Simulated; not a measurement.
## FeI2 monolayer: parallel and opposed starts

Wanted: the moments of FeI2 monolayer and the energy of each order that was tried.

Calculated with an electronic-structure code; PBE with U = 4.5 eV on Fe d; plane-wave spin-polarised DFT, collinear, PAW, self-consistent single point; PAW set soft_1.

**1. Starting point**

The cell holds 3 atoms: 1 Fe and 2 I. Cell: a = 4.040 Å, b = 4.040 Å, c = 18.375 Å, α = 90.0°, β = 90.0°, γ = 120.0°. It derives from FeI2. one layer cut from the bulk crystal, unrelaxed, 15 A of vacuum. Vacuum lies along c.

**2. Order 1, typed as ferro +**

A self-consistent run from these starting moments shows which magnetic state they lead to.

All moments start parallel, the simplest order.

Input file input.yaml:

```yaml
crystal:
  lattice:
    - [4.04, 0.0, 0.0]
    - [-2.02, 3.498743, 0.0]
    - [0.0, 0.0, 18.375]
  atoms:
    - { symbol: Fe, position: [0.0, 0.0, 0.5], spin: 4.0 }
    - { symbol: I, position: [0.666667, 0.333333, 0.591837] }
    - { symbol: I, position: [0.333333, 0.666667, 0.408163] }
magnetization:
  spin_polarized: true
kpoints:
  mp_grid: { grid: [6, 6, 1] }
hamiltonian:
  xc: pbe
  hubbard:
    sites: [{ species: Fe, l: d, u_eff: 4.5 }]
    projectors: ortho-atomic
  pseudopotentials: { kind: paw, paw: { folder: soft_1 } }
scf:
  occupations: { method: fermi_dirac, width: 0.1 }
checkpoint:
  write: ground.run
  compress: false
  write_wavefunctions: false
  write_every: 100000
output:
  write_density: true
  write_potential: true
  elf: true
  volumetric_format: npy
```

Run with:

```sh
$ dft run input.yaml --threads 4 --pin off --max-ram 8192MiB --backend cpu --events-out ev --progress --plain --runs-dir out
```

Numbers of over 12 decimals in the logs are rounded to 6 here.

Output:

```text
Warning: the atoms were moved onto the symmetric positions of the space group found under crystal.symmetry.tolerance 1.0e-5 (fractional; no operation is sought that the atoms, as they stand in a round, miss by more than twice it, and no atom is moved by as much as it), and the run uses the moved positions. Before a round's move an operation carried an atom to 4.04e-6 Å from where it should land, the largest such dist [...]
Engine: dft, aarch64-unknown-linux-gnu
Pseudopotentials: kind: paw
Pseudopotential: Fe, paw, valence charge 16, recommended cutoff 420 eV (normal), soft_1/Fe.paw
Pseudopotential: I, paw, valence charge 17, recommended cutoff 420 eV (normal), soft_1/I.paw
Functional definition: PBE
  parameter kappa = 0.804
  parameter beta = 0.066725
  exchange = pbe_x(kappa = kappa, mu = beta*pi^2/3)
  correlation = pbe_c(beta = beta)
Crystal: 3 atoms, lattice volume = 259.729 Å³
Basis set: ecut = 420 eV, 5125 PW (Γ)
Bands: 33, of which v1, the nominal top of the filled ones, is band 25 counted from 1 (24 counted from 0)
Symmetry: 12 space group operations
Space group: P-3m1 (ITA 164), of the structure as read, at distance tolerance 6.4e-5 Å
Magnetic group: BNS 164.85 (UNI 1315), of the structure as read, at distance tolerance 6.4e-5 Å
k-points: 7 of 36
Non-local potential: Fe, projectors of the file, l = 0: 3, l = 1: 2, l = 2: 3, l = 3: 1
Non-local potential: I, projectors of the file, l = 0: 2, l = 1: 2, l = 2: 2, l = 3: 1
PAW form: soft (Blöchl's): semilocal exchange-correlation on the pseudo side does not see the compensation charge
PAW one-centre angular grid: Fe, 590 points (default); XC on 64 Gauss nodes
PAW one-centre angular grid: I, 590 points (default); XC on 64 Gauss nodes
Initial density: superposition of atomic densities (neutral atoms: chi_scale 0, normalization atom)
Starting moments: Σ|m| = 4 μB on 1 of 3 sites
Initial wavefunctions: pseudopotential atomic-orbital guess
Functional: x = pbe(κ = 0.804, μ = 0.219515), c = pbe(β = 0.066725)
iter 1 solved again at ethr=4.09e-4 eV; its pass at ethr=3.10e-3 eV (dr2=2.05e-1 eV) is discarded
SCF iter   1: F=—  HF=-19504.108892 eV  |F-HF|=—  |Δ(HF+E_count)|=         —  Δρ=1.02e-2 (↑5.23e-3 ↓1.02e-2)  dr2=2.06e-1  dr2_m=8.85e-2  M=4.000 μB ∫|m|=4.002 μB  β_m=1.00  ethr=4.09e-4  ⟨swp⟩=1.7  Hψ=3339  notcnv=0
preconditioner: auto → none  [metal: Δε(μ)=0.081 eV  Ē_g=9.649 eV  σ=0.100 eV  W_gap=0.20  n_scr=54 (ndim 8)  ℏωp=10.8 eV  f_vac=0.623  D(μ)=4.46/eV (n_scr^D=10)  sad-step TF]
SCF iter   2: F=—  HF=-19504.402033 eV  |F-HF|=—  |Δ(HF+E_count)|=   2.93e-1  Δρ=4.11e-3 (↑3.53e-3 ↓4.11e-3)  dr2=1.11e-1  dr2_m=3.08e-3  M=4.000 μB ∫|m|=4.025 μB  β_m=1.00  ethr=4.09e-4  ⟨swp⟩=2.5  Hψ=823  notcnv=0
SCF iter   3: F=—  HF=-19504.453555 eV  |F-HF|=—  |Δ(HF+E_count)|=   5.15e-2  Δρ=3.03e-3 (↑2.59e-3 ↓3.03e-3)  dr2=3.74e-2  dr2_m=1.89e-3  M=4.000 μB ∫|m|=4.033 μB  β_m=0.30  ethr=2.22e-4  ⟨swp⟩=1.8  Hψ=581  notcnv=0  defer=1
SCF iter   4: F=—  HF=-19504.518707 eV  |F-HF|=—  |Δ(HF+E_count)|=   6.52e-2  Δρ=5.03e-3 (↑7.88e-4 ↓5.03e-3)  dr2=1.63e-2  dr2_m=1.67e-2  M=4.000 μB ∫|m|=4.031 μB  β_m=0.30  ethr=7.47e-5  ⟨swp⟩=2.1  Hψ=699  notcnv=0  defer=5
SCF iter   5: F=—  HF=-19504.625195 eV  |F-HF|=—  |Δ(HF+E_count)|=   1.06e-1  Δρ=6.35e-3 (↑6.57e-4 ↓6.35e-3)  dr2=2.05e-2  dr2_m=2.73e-2  M=4.000 μB ∫|m|=4.028 μB  β_m=0.30  ethr=3.26e-5  ⟨swp⟩=1.8  Hψ=465  notcnv=0  defer=5
SCF iter   6: F=—  HF=-19504.750152 eV  |F-HF|=—  |Δ(HF+E_count)|=   1.25e-1  Δρ=6.27e-3 (↑8.55e-4 ↓6.27e-3)  dr2=3.10e-2  dr2_m=1.91e-2  M=4.000 μB ∫|m|=4.025 μB  β_m=0.30  ethr=3.26e-5  ⟨swp⟩=1.5  Hψ=478  notcnv=0  defer=7
SCF iter   7: F=—  HF=-19504.843324 eV  |F-HF|=—  |Δ(HF+E_count)|=   9.32e-2  Δρ=6.12e-3 (↑1.43e-3 ↓6.12e-3)  dr2=7.32e-2  dr2_m=1.39e-2  M=3.995 μB ∫|m|=4.017 μB  β_m=0.30  ethr=3.26e-5  ⟨swp⟩=2.0  Hψ=862  notcnv=0  defer=10
SCF iter   8: F=—  HF=-19504.907977 eV  |F-HF|=—  |Δ(HF+E_count)|=   6.47e-2  Δρ=6.92e-3 (↑2.84e-3 ↓6.92e-3)  dr2=1.27e-1  dr2_m=1.02e-2  M=3.980 μB ∫|m|=4.001 μB  β_m=0.30  ethr=3.26e-5  ⟨swp⟩=1.4  Hψ=511  notcnv=0  defer=14
SCF iter   9: F=—  HF=-19504.962332 eV  |F-HF|=—  |Δ(HF+E_count)|=   5.44e-2  Δρ=6.72e-3 (↑2.44e-3 ↓6.72e-3)  dr2=2.10e-1  dr2_m=1.75e-2  M=3.942 μB ∫|m|=3.964 μB  β_m=0.30  ethr=3.26e-5  ⟨swp⟩=2.1  Hψ=883  notcnv=0  defer=14
[...]
spin-set hold released at iteration 15 (site moments' squared step at or under half its running peak, from the soft ceiling on): the magnetisation degrees of freedom join the quasi-Newton model from the next iteration; the mixer history was flushed
[...]
SCF 1 converged in 28 iterations: F = -19505.036516 eV  dr2 = 2.89e-8
  greatest PAW one-centre occupation: 1.003 electrons in one spin orbital (limit 2), on the Fe atom at site 0 (counted from 0), in its partial waves of l = 1
Symmetry: 4 space group operations
k-points: 13 of 36
Initial density: read from a saved state, or passed on in memory by an earlier SCF of this step, an earlier step, the calling program or the single point that the run made first
Starting moments: Σ|m| = 4 μB on 1 of 3 sites; this step starts from the density that it was given
[...]
preconditioner: auto → Resta (q_TF=auto, 2.073 Å⁻¹)  ε∞=2.2  [insulator: Δε(μ)=2.259 eV  Ē_g=9.798 eV  σ=0.100 eV  W_gap=1.00  n_scr=54 (ndim 8)  ℏωp=10.8 eV  f_vac=0.627  D(μ)=0.00/eV (n_scr^D=0)  ε∞_Penn≈2.2  vacuum switching on, ρ_ref=7.0e-3 e/Å³]
spin=Collinear: Resta preconditioning applied to the charge; magnetization (m = ρ↑ − ρ↓) channel mixes plain (no charge-response kernel on spin).
[...]
SCF 2 converged in 9 iterations: F = -19505.787668 eV  dr2 = 8.46e-9
  greatest PAW one-centre occupation: 1.002 electrons in one spin orbital (limit 2), on the Fe atom at site 0 (counted from 0), in its partial waves of l = 1
[...]
preconditioner: auto → Resta (q_TF=auto, 2.073 Å⁻¹)  ε∞=2.2  [insulator: Δε(μ)=2.212 eV  Ē_g=9.806 eV  σ=0.100 eV  W_gap=1.00  n_scr=54 (ndim 8)  ℏωp=10.8 eV  f_vac=0.627  D(μ)=0.00/eV (n_scr^D=0)  ε∞_Penn≈2.2  vacuum switching on, ρ_ref=7.0e-3 e/Å³]
spin=Collinear: Resta preconditioning applied to the charge; magnetization (m = ρ↑ − ρ↓) channel mixes plain (no charge-response kernel on spin).
[...]
SCF iter   8: F=-19505.789100 eV  HF=-19505.789100 eV  |F-HF|=1.11e-8  |Δ(HF+E_count)|=  1.42e-10  Δρ=1.04e-6 (↑9.69e-7 ↓1.04e-6)  dr2=1.45e-8  dr2_m=6.94e-10  M=4.000 μB ∫|m|=4.012 μB  ethr=2.90e-11  ⟨swp⟩=1.0  Hψ=2873  notcnv=0
SCF 3 converged in 8 iterations: F = -19505.789100 eV  dr2 = 1.45e-8
iter 1 solved again at ethr=3.80e-6 eV; its pass at ethr=3.10e-3 eV (dr2=1.90e-3 eV) is discarded
SCF iter   1: F=—  HF=-19505.789125 eV  |F-HF|=—  |Δ(HF+E_count)|=         —  Δρ=3.29e-6 (↑1.22e-6 ↓3.29e-6)  dr2=3.77e-8  dr2_m=5.91e-9  M=4.000 μB ∫|m|=4.012 μB  β_m=0.30  ethr=3.80e-6  ⟨swp⟩=3.8  Hψ=7109  notcnv=0
eigensolver tolerance schedule: the retry pair's looser diagonalisation over-reported the residual by 50408.28 of it (diagonalisation noise at an unbounded share of the residual, at the tolerance the schedule requests for it); recorded, not acted on — ethr = c·dr2/N_el stays at c = 1.0e-1
preconditioner: auto → Resta (q_TF=auto, 2.073 Å⁻¹)  ε∞=2.2  [insulator: Δε(μ)=1.787 eV  Ē_g=9.860 eV  σ=0.100 eV  W_gap=1.00  n_scr=54 (ndim 8)  ℏωp=10.8 eV  f_vac=0.627  D(μ)=0.00/eV (n_scr^D=0)  ε∞_Penn≈2.2  vacuum switching on, ρ_ref=7.1e-3 e/Å³]
spin=Collinear: Resta preconditioning applied to the charge; magnetization (m = ρ↑ − ρ↓) channel mixes plain (no charge-response kernel on spin).
SCF iter   2: F=—  HF=-19505.789100 eV  |F-HF|=—  |Δ(HF+E_count)|=   2.57e-5  Δρ=1.17e-6 (↑8.48e-7 ↓1.17e-6)  dr2=4.21e-9  dr2_m=6.84e-10  M=4.000 μB ∫|m|=4.012 μB  β_m=0.29  ethr=7.55e-11  ⟨swp⟩=11.4  Hψ=4113  notcnv=0
SCF iter   3: F=-19505.789100 eV  HF=-19505.789100 eV  |F-HF|=6.04e-10  |Δ(HF+E_count)|=   1.14e-9  Δρ=7.61e-7 (↑4.42e-7 ↓7.61e-7)  dr2=1.48e-9  dr2_m=4.81e-10  M=4.000 μB ∫|m|=4.012 μB  ethr=8.42e-12  ⟨swp⟩=1.0  Hψ=2424  notcnv=0
SCF 4 converged in 3 iterations: F = -19505.789100 eV  dr2 = 1.48e-9
Symmetry: 2 space group operations
k-points: 20 of 36
Initial wavefunctions: those read from a saved state, or passed on in memory by an earlier step or the calling program
iter 1 solved again at ethr=2.98e-12 eV; its pass at ethr=2.00e-6 eV (dr2=1.49e-9 eV) is discarded
SCF iter   1: F=—  HF=-19505.789100 eV  |F-HF|=—  |Δ(HF+E_count)|=         —  Δρ=7.61e-7 (↑4.43e-7 ↓7.61e-7)  dr2=1.49e-9  dr2_m=4.81e-10  M=4.000 μB ∫|m|=4.012 μB  ethr=2.98e-12  ⟨swp⟩=1.0  Hψ=6975  notcnv=0
preconditioner: auto → Resta (q_TF=auto, 2.073 Å⁻¹)  ε∞=2.2  [insulator: Δε(μ)=1.787 eV  Ē_g=9.859 eV  σ=0.100 eV  W_gap=1.00  n_scr=54 (ndim 8)  ℏωp=10.8 eV  f_vac=0.627  D(μ)=0.00/eV (n_scr^D=0)  ε∞_Penn≈2.2  vacuum switching on, ρ_ref=7.0e-3 e/Å³]
spin=Collinear: Resta preconditioning applied to the charge; magnetization (m = ρ↑ − ρ↓) channel mixes plain (no charge-response kernel on spin).
SCF iter   2: F=—  HF=-19505.789197 eV  |F-HF|=—  |Δ(HF+E_count)|=   9.75e-5  Δρ=3.01e-4 (↑3.01e-4 ↓2.51e-4)  dr2=4.84e-4  dr2_m=7.87e-6  M=4.000 μB ∫|m|=4.012 μB  ethr=2.00e-6  ⟨swp⟩=1.0  Hψ=6644  notcnv=0
SCF iter   3: F=—  HF=-19505.789028 eV  |F-HF|=—  |Δ(HF+E_count)|=   1.70e-4  Δρ=4.54e-5 (↑4.54e-5 ↓3.42e-5)  dr2=1.72e-5  dr2_m=4.35e-7  M=4.000 μB ∫|m|=4.012 μB  ethr=1.36e-6  ⟨swp⟩=1.0  Hψ=3034  notcnv=0
SCF iter   4: F=—  HF=-19505.789100 eV  |F-HF|=—  |Δ(HF+E_count)|=   7.22e-5  Δρ=7.98e-6 (↑6.79e-6 ↓7.98e-6)  dr2=6.08e-7  dr2_m=6.03e-9  M=4.000 μB ∫|m|=4.012 μB  ethr=4.78e-8  ⟨swp⟩=1.0  Hψ=2800  notcnv=0
an SCF along what the orbitals of the run's state read of its open shells (or to have them read: on a GPU, or by another smearing), with 10 of the crystal's symmetry operations given up (20 k-points in place of 7), reached no lower state that the run goes on to. This is no proof of a minimum
WARN: The output density's exchange-correlation potential varies sharply where the density is thin. Do not read a vacuum level from v_tot or v_xc, or from such a field of the output density. On a cell that repeats whose density bears no net charge and no dipole along the vacuum's axis use v_es (v_loc + v_h of the components); under efield.dipole_correction with no amplitude use v_es + v_field, which holds any externa [...]
SCF converged after 3 iterations
Stability not told: the lowest value that the SCF's own minimisation read on its close, 1.3e-1 (residual 1.8e-3), is positive but too near zero to vouch for directions that it does not look along: no lower mode is shown, and none is ruled out
Magnetization: 4.0000 μB (27.0000 up, 23.0000 down)
Absolute magnetization: 4.0126 μB (∫|ρ↑−ρ↓|, with the PAW one-centre terms)
Spin contamination: 0.0093 ħ² per cell (⟨S²⟩ above its minimum at these occupations)
Per-site moments (μB) at R_I (Å): [(3.662287, 1.187556), (0.076229, 1.187556), (0.076229, 1.187556)]
Free energy (F): -19505.789100 eV
Harris-Foulkes:  -19505.789100 eV  (|F-HF|=6.04e-10)
Internal energy: -19505.789066 eV  (E = F + TS)
E sigma→0 (E₀):  -19505.789083 eV
Entropy (-TS):   -0.000034 eV (-0.011 meV/atom)
Fermi energy:    -0.175281 eV
--- Per-component energies (eV) ---
  E_band       = -1536.780556
  E_kinetic    = 638.023474
  E_local      = -32545.505579  (includes V_loc(G=0)·N_el)
  E_nonlocal   = 528.646290
  E_hartree    = 15599.822840
  E_xc         = -322.073074
  E_vxc        = -358.202266  (∫ρ·V_xc dr)
  E_hubbard    = 0.703405  (on-site DFT+U / exact-exchange correction)
  E_vhub       = -12.815512  (the Hubbard potential's part of the band-sum identity)
  E_paw        = -10952.864350  (= ΣΔE_a)
  E_vpaw       = -986.568524  (= ΣTr[D̂ρ^β])
  E_aug_tail   = -0.006109  (compensation charges beyond the density's cutoff)
  E_ewald      = 7547.464037
  E_smearing   = -0.000034  (= −TS)
  E_closure    = -0.000000  (closes the sum)
  Σ components = -19505.789100   (vs F -19505.789100, Δ=0.00e0)
--- Band table (eV; the first three rows and the last of 26) ---
  k-point 0 ↑: bands = [... 21 lower, -4.7151, -2.4752, -1.5154, -1.4793, -1.1183, -1.0693, 2.4198, 3.4608, ... 4 higher]
  k-point 1 ↑: bands = [... 21 lower, -4.6735, -2.6060, -2.3121, -2.0203, -1.8508, -1.1656, 3.0541, 4.0184, ... 4 higher]
  k-point 2 ↑: bands = [... 21 lower, -4.7170, -4.0127, -3.0848, -2.4602, -1.9283, -1.3536, 2.2916, 4.0834, ... 4 higher]
  k-point 12 ↓: bands = [... 21 lower, -2.5993, -2.2677, 0.7175, 1.3412, 1.5469, 2.2241, 2.8469, 4.1006, ... 4 higher]
Occupation matrices written to <dir>
```

Wall time 64 s (4 threads of Arm Neoverse V2, shared host); peak memory 1 GiB; 4.2 min of CPU time.

The column dr2 measures how far the density is from self-consistency, as an energy; F and HF (Harris–Foulkes) agree once it is small.

Site moment by atom:

```csv
atom,site moment (μB)
Fe1,3.66
I2,0.08
I3,0.08
```

The run ends ferromagnetic, with moments up to 3.66 μB.

Spin density in the ca plane at fractional y = 0.000, with atoms of Fe within 0.2 Å of it.

Values in e/Å³, 5 rows by 16 columns, each cell a mean:
```
0.0 0.0 0.0 0.0 0.0 0.0 0.0 0.8 1.0 0.0 0.0 0.0 0.0 0.0 0.0 0.0
0.0 0.0 0.0 0.0 0.0 0.0 0.0 0.0 0.0 0.0 0.0 0.0 0.0 0.0 0.0 0.0
0.0 0.0 0.0 0.0 0.0 0.0 0.0 0.0 0.0 0.0 0.0 0.0 0.0 0.0 0.0 0.0
0.0 0.0 0.0 0.0 0.0 0.0 0.0 0.0 0.1 0.0 0.0 0.0 0.0 0.0 0.0 0.0
0.0 0.0 0.0 0.0 0.0 0.0 0.0 1.1 2.0 0.0 0.0 0.0 0.0 0.0 0.0 0.0
```
Columns run along c (18.4 Å), rows up along a (4.0 Å). Atoms in or near the plane, at fractional coordinates: Fe at (0.50, 0.00).

Valence density in the ca plane at fractional y = 0.000, with atoms of Fe within 0.2 Å of it. It is the smooth field of the valence electrons, not physical close to the nuclei.

Ten steps, logarithmic in the rise over the least value, from '0' (0 e/Å³) to '9' (24 e/Å³), each cell a mean:
```
00000000000000000001389610000000000000000000
00000000000000000001134210000000000000000000
00000000000000000111111111110000000000000000
00000000000000001111100011110000000000000000
00000000000000001121100011211000000000000000
00000000000000001111100011110000000000000000
00000000000000000011112111100000000000000000
00000000000000000001266410000000000000000000
00000000000000000001499720000000000000000000
```
Columns run along c (18.4 Å), rows up along a (4.0 Å). Atoms in or near the plane, at fractional coordinates: Fe at (0.50, 0.00).

ELF in the ca plane at fractional y = 0.000, with atoms of Fe within 0.2 Å of it. It is the smooth field of the valence electrons, not physical close to the nuclei.

Values, 5 rows by 16 columns, each cell a mean:
```
0.00 0.00 0.00 0.00 0.00 0.05 0.16 0.28 0.35 0.16 0.06 0.01 0.00 0.00 0.00 0.00
0.00 0.00 0.00 0.00 0.04 0.39 0.64 0.34 0.25 0.63 0.46 0.07 0.00 0.00 0.00 0.00
0.00 0.00 0.00 0.00 0.09 0.57 0.73 0.44 0.34 0.72 0.64 0.14 0.00 0.00 0.00 0.00
0.00 0.00 0.00 0.00 0.03 0.28 0.54 0.28 0.23 0.55 0.35 0.05 0.00 0.00 0.00 0.00
0.00 0.00 0.00 0.00 0.00 0.02 0.09 0.32 0.43 0.11 0.03 0.00 0.00 0.00 0.00 0.00
```
Columns run along c (18.4 Å), rows up along a (4.0 Å). Atoms in or near the plane, at fractional coordinates: Fe at (0.50, 0.00).

(Continued in part 2 of 2.)

[Logs and program files are shortened in this print: banners, set-up blocks, solver, clock and traceback lines can be left out without a mark of their own.]

[Logs are printed without paths, hosts, clocks, repeated set-up lines and the standing remarks that a program may print on its own settings, such as how far it seeks lower states.]

[Hosts, paths, dates, database ids (printed as entryN), source tags and the programs' standing remarks are cut or masked in the printed files.]

[Where a cell is said to come from a database of computed structures, the database is the Materials Project.]
